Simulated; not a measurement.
# Photoemission of amorphous Si3N4, part 3 of 6

Aim: make a small model of amorphous Si3N4 and see how disorder spreads its core levels and valence spectrum.

DFT, PBEsol, plane-wave PAW, default files, scalar-relativistic.

So far. Step 3 (Dynamics at 1925 K): Beyond half the shortest lattice vector, 3.9 Å, g(r) counts periodic images.

### 4. Dynamics at 300 K

A short run with the thermostat set to 300 K, starting from rest and too brief to equilibrate, lets it settle further; the cutoff and mesh are cut down, since only a plausible structure is wanted.

Contents of input.yaml:

```yaml
crystal:
  lattice:
    - [7.8404173681, 0.0, 0.0]
    - [0.0, 7.8404173681, 0.0]
    - [0.0, 0.0, 7.8404173681]
  atoms:
    - { symbol: Si, position: [0.6756670902, 0.8838563498, 0.8177840856] }
    - { symbol: Si, position: [0.2783390474, 0.407935647, 0.9334312003] }
    - { symbol: Si, position: [0.2358475881, 0.7993599625, 0.8000289262] }
    - { symbol: Si, position: [0.5023482148, 0.1933012172, 0.1857872555] }
    - { symbol: Si, position: [0.1946353326, 0.4651309425, 0.562624008] }
    - { symbol: Si, position: [0.4673918313, 0.5884647842, 0.2308742684] }
    - { symbol: Si, position: [0.0986284323, 0.5274518957, 0.1864347165] }
    - { symbol: Si, position: [0.7116591191, 0.7023529339, 0.4615309097] }
    - { symbol: Si, position: [0.6026314618, 0.0444468345, 0.4812628267] }
    - { symbol: Si, position: [0.1558909778, 1.1531357757, 0.3814363988] }
    - { symbol: Si, position: [0.8467179091, 0.9338848363, 0.1696004443] }
    - { symbol: Si, position: [0.3639046123, 0.1997841996, 0.7180362875] }
    - { symbol: Si, position: [0.9877096933, 0.1521581265, 0.8823843437] }
    - { symbol: Si, position: [0.2780179902, -0.0979611951, 0.1646311321] }
    - { symbol: Si, position: [0.5782129234, 0.4605466583, 0.5156987873] }
    - { symbol: Si, position: [0.9261103702, 0.480606504, 0.7378422083] }
    - { symbol: Si, position: [0.5694657757, 0.6398161544, -0.0611939492] }
    - { symbol: Si, position: [0.7704025512, 0.3679033706, 0.151576049] }
    - { symbol: "N", position: [0.7311032705, 0.892788062, 0.5854996224] }
    - { symbol: "N", position: [-0.1524690844, 0.7267821851, 0.267062238] }
    - { symbol: "N", position: [0.4454872375, -0.0212579504, 0.8582131016] }
    - { symbol: "N", position: [0.1044161849, 0.6366805465, 0.6508741108] }
    - { symbol: "N", position: [0.1977933821, 1.1167016524, 0.6179977482] }
    - { symbol: "N", position: [0.0742248892, 1.0006289034, 0.2351903669] }
    - { symbol: "N", position: [0.0847073449, 0.3663627862, 0.3924965489] }
    - { symbol: "N", position: [0.2441867665, 0.7004736327, 0.1891887897] }
    - { symbol: "N", position: [0.5959224193, 0.3774431592, 0.3012560163] }
    - { symbol: "N", position: [0.8509766865, 0.9600137832, 0.9189905191] }
    - { symbol: "N", position: [0.3510631709, 0.6207860681, -0.1259828179] }
    - { symbol: "N", position: [0.6963559715, 0.483676441, -0.1232709505] }
    - { symbol: "N", position: [0.714488454, 0.309680572, -0.0743474585] }
    - { symbol: "N", position: [0.5063194828, 0.6567734185, 0.4343521739] }
    - { symbol: "N", position: [0.0446127844, 0.4785061086, -0.047370943] }
    - { symbol: "N", position: [-0.1234880137, 0.5596780154, 0.2008517479] }
    - { symbol: "N", position: [0.3150413161, 0.37043564, 0.1529892184] }
    - { symbol: "N", position: [0.1298209898, 1.0143417168, 0.7496310043] }
    - { symbol: "N", position: [0.3753265817, 0.0526518712, 0.323357419] }
    - { symbol: "N", position: [0.3956096288, 0.3735924565, 0.5931438615] }
    - { symbol: "N", position: [-0.01280789, 0.3161971241, 0.0689223992] }
    - { symbol: "N", position: [0.6779234092, 0.0559928463, 0.2579391733] }
    - { symbol: "N", position: [0.4481519654, -0.0204492224, 0.0451012094] }
    - { symbol: "N", position: [0.7904651529, 0.5054540578, 0.5538229739] }
kpoints:
  mp_grid: { grid: [1, 1, 1] }
scf:
  occupations: { method: fermi_dirac, width: 0.1 }
  n_extra_bands: 27
hamiltonian:
  xc: pbesol
  pseudopotentials: { kind: paw }
output:
  forces: true
basis:
  ecutwfc: 320
md:
  timestep: 1.5
  n_steps: 80
  ensemble: nvt_langevin
  temperature: 300
  seed: 2
```

Command:

```
dft run input.yaml --threads 8 --pin off --max-ram 40960MiB --backend cuda --events-out ev --progress --plain --runs-dir out
```

Numbers of over 12 decimals in the logs are rounded to 6 here.

The program printed:

```text
[...]
Crystal: 42 atoms, lattice volume = 481.967 Å³
Basis set: ecut = 320 eV, 6235 PW (Γ), exchange–correlation on 96×96×96 points (8 copies of the dense FFT grid, shifted against one another)
Bands: 123, of which v1, the nominal top of the filled ones, is band 96 counted from 1 (95 counted from 0)
Symmetry: 1 space group operations
k-points: 1
[...]
SCF iter   1: F=—  HF=-20270.685128 eV  |F-HF|=—  |Δ(HF+E_count)|=         —  Δρ=1.89e-2  dr2=1.77e0  ethr=1.77e-3  ⟨swp⟩=7.0  Hψ=635  notcnv=0  defer=8
[...]
SCF iter   2: F=—  HF=-20270.744256 eV  |F-HF|=—  |Δ(HF+E_count)|=   5.91e-2  Δρ=1.83e-2  dr2=1.88e0  ethr=9.24e-4  ⟨swp⟩=3.0  Hψ=272  notcnv=0  defer=9
[...]
SCF iter  14: F=-20270.287243 eV  HF=-20270.287243 eV  |F-HF|=1.96e-8  |Δ(HF+E_count)|=   1.22e-8  Δρ=2.35e-6  dr2=2.81e-8  ethr=2.19e-11  ⟨swp⟩=3.0  Hψ=417  notcnv=0
SCF 1 converged in 14 iterations: F = -20270.287243 eV  dr2 = 2.81e-8
[...]
md step     0: t =     0.00 fs  T =     0.0 K  F+E_penalty+E_count = -20270.28724339 eV  E_kin = 0.000000 eV  (14 SCF iters)
[...]
SCF 2 converged in 9 iterations: F = -20270.469170 eV  dr2 = 2.48e-8
md step     1: t =     1.50 fs  T =    42.0 K  F+E_penalty+E_count = -20270.46916978 eV  E_kin = 0.228129 eV  (9 SCF iters)
[...]
md step     3: t =     4.50 fs  T =   294.6 K  F+E_penalty+E_count = -20271.76190010 eV  E_kin = 1.599459 eV  (12 SCF iters)
[... from here on, the SCF cycles and remarks between the steps are left out ...]
md step     5: t =     7.50 fs  T =   630.5 K  F+E_penalty+E_count = -20273.64011630 eV  E_kin = 3.423102 eV  (8 SCF iters)
md step     7: t =    10.50 fs  T =   898.2 K  F+E_penalty+E_count = -20275.21971547 eV  E_kin = 4.876309 eV  (9 SCF iters)
md step     9: t =    13.50 fs  T =  1066.7 K  F+E_penalty+E_count = -20276.11607970 eV  E_kin = 5.791180 eV  (9 SCF iters)
md step    11: t =    16.50 fs  T =  1057.0 K  F+E_penalty+E_count = -20276.28258058 eV  E_kin = 5.738443 eV  (9 SCF iters)
md step    13: t =    19.50 fs  T =  1004.0 K  F+E_penalty+E_count = -20276.12812716 eV  E_kin = 5.450531 eV  (8 SCF iters)
md step    15: t =    22.50 fs  T =   950.9 K  F+E_penalty+E_count = -20276.08500763 eV  E_kin = 5.162585 eV  (7 SCF iters)
md step    17: t =    25.50 fs  T =   944.1 K  F+E_penalty+E_count = -20276.31851556 eV  E_kin = 5.125260 eV  (7 SCF iters)
md step    19: t =    28.50 fs  T =   941.8 K  F+E_penalty+E_count = -20276.61870063 eV  E_kin = 5.112828 eV  (7 SCF iters)
md step    21: t =    31.50 fs  T =   921.0 K  F+E_penalty+E_count = -20276.67275458 eV  E_kin = 4.999959 eV  (7 SCF iters)
md step    23: t =    34.50 fs  T =   859.6 K  F+E_penalty+E_count = -20276.50984298 eV  E_kin = 4.666896 eV  (7 SCF iters)
md step    25: t =    37.50 fs  T =   810.1 K  F+E_penalty+E_count = -20276.32524761 eV  E_kin = 4.397964 eV  (7 SCF iters)
md step    27: t =    40.50 fs  T =   725.2 K  F+E_penalty+E_count = -20276.14211190 eV  E_kin = 3.937258 eV  (7 SCF iters)
md step    29: t =    43.50 fs  T =   692.5 K  F+E_penalty+E_count = -20276.07016635 eV  E_kin = 3.759752 eV  (6 SCF iters)
md step    31: t =    46.50 fs  T =   732.0 K  F+E_penalty+E_count = -20276.18564691 eV  E_kin = 3.973922 eV  (6 SCF iters)
md step    33: t =    49.50 fs  T =   770.4 K  F+E_penalty+E_count = -20276.36391638 eV  E_kin = 4.182291 eV  (6 SCF iters)
md step    34: t =    51.00 fs  T =   754.1 K  F+E_penalty+E_count = -20276.43560146 eV  E_kin = 4.093816 eV  (6 SCF iters)
md step    35: t =    52.50 fs  T =   739.9 K  F+E_penalty+E_count = -20276.49446563 eV  E_kin = 4.016589 eV  (6 SCF iters)
md step    36: t =    54.00 fs  T =   766.8 K  F+E_penalty+E_count = -20276.55670538 eV  E_kin = 4.163161 eV  (7 SCF iters)
md step    37: t =    55.50 fs  T =   756.8 K  F+E_penalty+E_count = -20276.62538330 eV  E_kin = 4.108431 eV  (7 SCF iters)
md step    38: t =    57.00 fs  T =   749.6 K  F+E_penalty+E_count = -20276.70196637 eV  E_kin = 4.069740 eV  (8 SCF iters)
md step    39: t =    58.50 fs  T =   755.8 K  F+E_penalty+E_count = -20276.78557630 eV  E_kin = 4.102932 eV  (8 SCF iters)
md step    40: t =    60.00 fs  T =   754.4 K  F+E_penalty+E_count = -20276.87514121 eV  E_kin = 4.095559 eV  (11 SCF iters)
md step    41: t =    61.50 fs  T =   760.4 K  F+E_penalty+E_count = -20276.95465118 eV  E_kin = 4.127904 eV  (7 SCF iters)
md step    42: t =    63.00 fs  T =   722.7 K  F+E_penalty+E_count = -20277.01021855 eV  E_kin = 3.923435 eV  (8 SCF iters)
md step    43: t =    64.50 fs  T =   746.2 K  F+E_penalty+E_count = -20277.04509081 eV  E_kin = 4.051224 eV  (7 SCF iters)
md step    44: t =    66.00 fs  T =   740.4 K  F+E_penalty+E_count = -20277.05449828 eV  E_kin = 4.019388 eV  (7 SCF iters)
md step    45: t =    67.50 fs  T =   719.1 K  F+E_penalty+E_count = -20277.04149472 eV  E_kin = 3.904053 eV  (6 SCF iters)
md step    46: t =    69.00 fs  T =   709.2 K  F+E_penalty+E_count = -20277.01140824 eV  E_kin = 3.849988 eV  (7 SCF iters)
md step    47: t =    70.50 fs  T =   681.9 K  F+E_penalty+E_count = -20276.97463552 eV  E_kin = 3.701868 eV  (7 SCF iters)
md step    48: t =    72.00 fs  T =   662.3 K  F+E_penalty+E_count = -20276.93346238 eV  E_kin = 3.595460 eV  (7 SCF iters)
md step    49: t =    73.50 fs  T =   638.5 K  F+E_penalty+E_count = -20276.89214847 eV  E_kin = 3.466128 eV  (6 SCF iters)
md step    50: t =    75.00 fs  T =   642.1 K  F+E_penalty+E_count = -20276.86542204 eV  E_kin = 3.486126 eV  (9 SCF iters)
md step    51: t =    76.50 fs  T =   621.5 K  F+E_penalty+E_count = -20276.85420713 eV  E_kin = 3.374127 eV  (6 SCF iters)
md step    52: t =    78.00 fs  T =   641.3 K  F+E_penalty+E_count = -20276.85003944 eV  E_kin = 3.481446 eV  (7 SCF iters)
[...]
SCF iter   1: F=—  HF=-20276.828529 eV  |F-HF|=—  |Δ(HF+E_count)|=         —  Δρ=3.21e-4  dr2=2.98e-4  ethr=1.82e-6  ⟨swp⟩=5.0  Hψ=357  notcnv=0  defer=11
[...]
SCF iter   6: F=-20276.828462 eV  HF=-20276.828462 eV  |F-HF|=1.38e-10  |Δ(HF+E_count)|=   9.71e-9  Δρ=1.39e-6  dr2=1.27e-8  ethr=2.19e-11  ⟨swp⟩=4.0  Hψ=397  notcnv=0
SCF 54 converged in 6 iterations: F = -20276.828462 eV  dr2 = 1.27e-8
md step    53: t =    79.50 fs  T =   618.0 K  F+E_penalty+E_count = -20276.82846199 eV  E_kin = 3.355045 eV  (6 SCF iters)
[...]
SCF iter   1: F=—  HF=-20276.799126 eV  |F-HF|=—  |Δ(HF+E_count)|=         —  Δρ=3.15e-4  dr2=3.60e-4  ethr=1.55e-6  ⟨swp⟩=5.0  Hψ=379  notcnv=0  defer=11
[...]
SCF iter   2: F=—  HF=-20276.799049 eV  |F-HF|=—  |Δ(HF+E_count)|=   7.72e-5  Δρ=1.45e-4  dr2=6.89e-5  ethr=1.88e-7  ⟨swp⟩=2.0  Hψ=214  notcnv=0  defer=11
[...]
SCF iter   6: F=—  HF=-20276.799092 eV  |F-HF|=—  |Δ(HF+E_count)|=  5.82e-11  Δρ=2.78e-6  dr2=4.52e-8  ethr=2.19e-11  ⟨swp⟩=5.0  Hψ=418  notcn
```

Run time: 15 s. Hardware: 1 × NVIDIA GB200 with 8 threads of Arm Neoverse V2, shared host; peak memory 1.1 GiB.

The trajectory, sampled:

```
time (fs)  T (K)  potential (meV/atom)
      0.0      0                   0.0
      9.0    758                -100.3
     15.0   1084                -142.6
     24.0    944                -140.2
     33.0    898                -150.4
     39.0    792                -141.6
     48.0    745                -142.5
     57.0    750                -152.7
     63.0    723                -160.1
     72.0    662                -158.2
     81.0    592                -155.0
     87.0    516                -154.5
     96.0    577                -165.4
    105.0    732                -191.9
    111.0    733                -196.0
    120.0    637                -191.0
```

Mean square displacement at the end: Si 0.098 Å², N 0.15 Å².

The pair distribution g(r) has structure finer than the step of the table below, so its rows give means over 0.2 Å, whole bins alone (the curve runs from 0.0343 to 5.45 Å). Peaks (Å: height): N–N 1.41: 1.84, 2.64: 2.57, 2.85: 2.45, 3.26: 1.28, 3.74: 1.32, 4.77: 1.18, 5.11: 1.28; N–Si 1.75: 8.30, 4.36: 1.76; Si–Si 2.71: 1.64, 3.12: 2.43, 3.33: 2.18, 4.36: 1.34, 4.56: 1.24, 4.91: 1.36, 5.11: 1.35.

From the last frames. The pair distribution g(r) by r; means over each step:

```csv
r (Å),N–N,N–Si,Si–Si
1.0,0,0,0
1.2,0.0418,0,0
1.4,1.17,0,0
1.6,0.386,1.04,0
1.8,0,5.87,0
2.0,0,1.45,0.00350
2.2,0.0246,0.275,0.254
2.4,0.264,0.158,0.502
2.6,1.80,0.576,1.03
2.8,2.11,0.767,1.46
3.0,1.82,0.767,1.61
3.2,1.06,0.858,2.04
3.4,0.748,1.03,1.17
3.6,0.895,0.961,0.683
3.8,0.950,0.960,0.791
4.0,0.817,1.01,0.883
4.2,0.921,1.11,0.991
4.4,0.679,1.48,1.08
4.6,0.972,1.05,0.993
4.8,0.965,0.987,0.987
5.0,1.16,1.10,1.06
5.2,1.14,0.779,0.794
```

Beyond half the shortest lattice vector, 3.9 Å, g(r) counts periodic images.

This step gave:

- free energy: -20278.3105 eV
- energy at zero smearing: -20278.2895 eV
- smearing term TS: 0.04184 eV
- Fermi energy: 8.157 eV
- gap by band count: 0.8007 eV

[end of part 3 of 6]

[Logs are printed without paths, hosts, clocks, repeated set-up lines and the standing remarks that a program may print on its own settings, such as how far it seeks lower states.]

[Hosts, paths, dates, database ids (printed as entryN), source tags and the programs' standing remarks are cut or masked in the printed files.]

[Maps of the electrostatic potential energy from the program leave out the sawtooth potential of an applied field or a dipole correction, so their vacuum need not be flat; work functions include it.]
